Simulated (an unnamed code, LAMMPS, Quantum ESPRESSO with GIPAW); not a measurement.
# Separating shift and quadrupolar coupling in 17O MQMAS of a model silicate glass

The model is a silicate glass of 31 atoms, Si7Zn5O19, relaxed by DFT; shifts by GIPAW (PBE, against liquid water), field gradients by PAW. The triple-quantum MAS spectrum is simulated at 9.4 T (54.3 MHz, spin 5/2), sheared, with both axes in ppm so that δ_F1 = δ_iso − (10/17) δ_QIS and the centre of gravity δ_F2 = δ_iso + δ_QIS.

| ridge | atoms | δ_F1 (ppm) | δ_F2 (ppm) |
| --- | --- | --- | --- |
| 1 | 1 | 114.56 | -18.77 |
| 2 | 1 | 107.42 | -5.90 |
| 3 | 1 | 105.23 | -1.67 |
| 4 | 1 | 101.61 | -32.45 |
| 5 | 1 | 101.23 | -32.71 |
| 6 | 1 | 99.01 | -45.23 |
| 7 | 1 | 98.75 | -42.44 |
| 8 | 1 | 98.30 | -30.19 |
| 9 | 1 | 89.10 | -0.79 |
| 10 | 1 | 88.89 | 15.82 |
| 11 | 1 | 80.24 | -59.88 |
| 12 | 1 | 79.33 | -1.38 |
| 13 | 1 | 78.77 | -25.60 |
| 14 | 1 | 78.74 | 0.93 |
| 15 | 1 | 71.48 | -15.12 |
| 16 | 1 | 69.58 | 7.86 |
| 17 | 1 | 65.38 | -34.07 |
| 18 | 1 | 61.68 | -3.35 |
| 19 | 1 | 59.10 | -38.86 |

Q: What are the isotropic shift and the quadrupolar product behind each ridge?

δ_iso = (17 δ_F1 + 10 δ_F2) / 27 and δ_QIS = (17/27)(δ_F2 − δ_F1) = −6000 (P_Q/ν0)² ppm, with P_Q = |C_Q| (1 + η²/3)^½.

| ridge | δ_iso (ppm) | P_Q (MHz) | surroundings in the model | mean bond (Å) | bridge angle (°) |
| --- | --- | --- | --- | --- | --- |
| 1 | 65.2 | 6.42 | bridging Si-O-Si | 1.662 | 153 |
| 2 | 65.5 | 5.92 | bridging Si-O-Si | 1.635 | 141 |
| 3 | 65.6 | 5.75 | bridging Si-O-Si | 1.652 | 123 |
| 4 | 52.0 | 6.44 | bridging Si-O-Si | 1.649 | 148 |
| 5 | 51.6 | 6.43 | bridging Si-O-Si | 1.633 | 149 |
| 6 | 45.6 | 6.68 | bridging Si-O-Si | 1.631 | 151 |
| 7 | 46.5 | 6.61 | bridging Si-O-Si | 1.624 | 156 |
| 8 | 50.7 | 6.30 | bridging Si-O-Si | 1.644 | 143 |
| 9 | 55.8 | 5.27 | bridging Si-O-Si | 1.646 | 123 |
| 10 | 61.8 | 4.75 | non-bridging Si-O | 1.601 | - |
| 11 | 28.3 | 6.58 | non-bridging Si-O | 1.650 | - |
| 12 | 49.4 | 5.00 | non-bridging Si-O | 1.645 | - |
| 13 | 40.1 | 5.68 | non-bridging Si-O | 1.678 | - |
| 14 | 49.9 | 4.90 | non-bridging Si-O | 1.648 | - |
| 15 | 39.4 | 5.17 | non-bridging Si-O | 1.628 | - |
| 16 | 46.7 | 4.37 | non-bridging Si-O | 1.646 | - |
| 17 | 28.5 | 5.54 | non-bridging Si-O | 1.627 | - |
| 18 | 37.6 | 4.48 | non-bridging Si-O | 1.625 | - |
| 19 | 22.8 | 5.50 | non-bridging Si-O | 1.621 | - |

The last columns come from the model and can't be read from the spectrum alone. By surroundings the 17O shifts are bridging Si-O-Si: 45.6 to 65.6; non-bridging Si-O: 22.8 to 61.8 ppm. A cell this small, quenched at 50 K/ps, samples local units but gives no reliable shares of them. In tests on four oxide crystals this set-up gave field gradients 4 to 9 % above those of a second PAW code at oxygen, and 6 % below at Al in corundum. The k mesh (2×2×2, shifted) is coarse and was not converged for this cell. The reference line of 17O has a scatter of 5.0 ppm.

Wall times in the study that this comes from, which may hold more runs than are used here (PBE, Zn5Si7O19, 31 atoms, k-mesh 2×2×2), on shared hosts:

| program | run | cutoff | hardware | wall time |
| --- | --- | --- | --- | --- |
| unnamed code | SCF and fields at the nuclei | 420 eV | 4 threads of Arm Neoverse V1 | 17 s |

Each time is that of one step. Some steps read the files of earlier runs, which need not all be listed here.

[Hosts, paths, dates, database ids (printed as entryN), source tags and the programs' standing remarks are cut or masked in the printed files.]

[Where a shifted k mesh is named, it is that of the shielding runs; field gradients and relaxations by the unnamed code can have run on the unshifted mesh.]

[This study's Quantum ESPRESSO runs used a patched development version (8.0dev).]
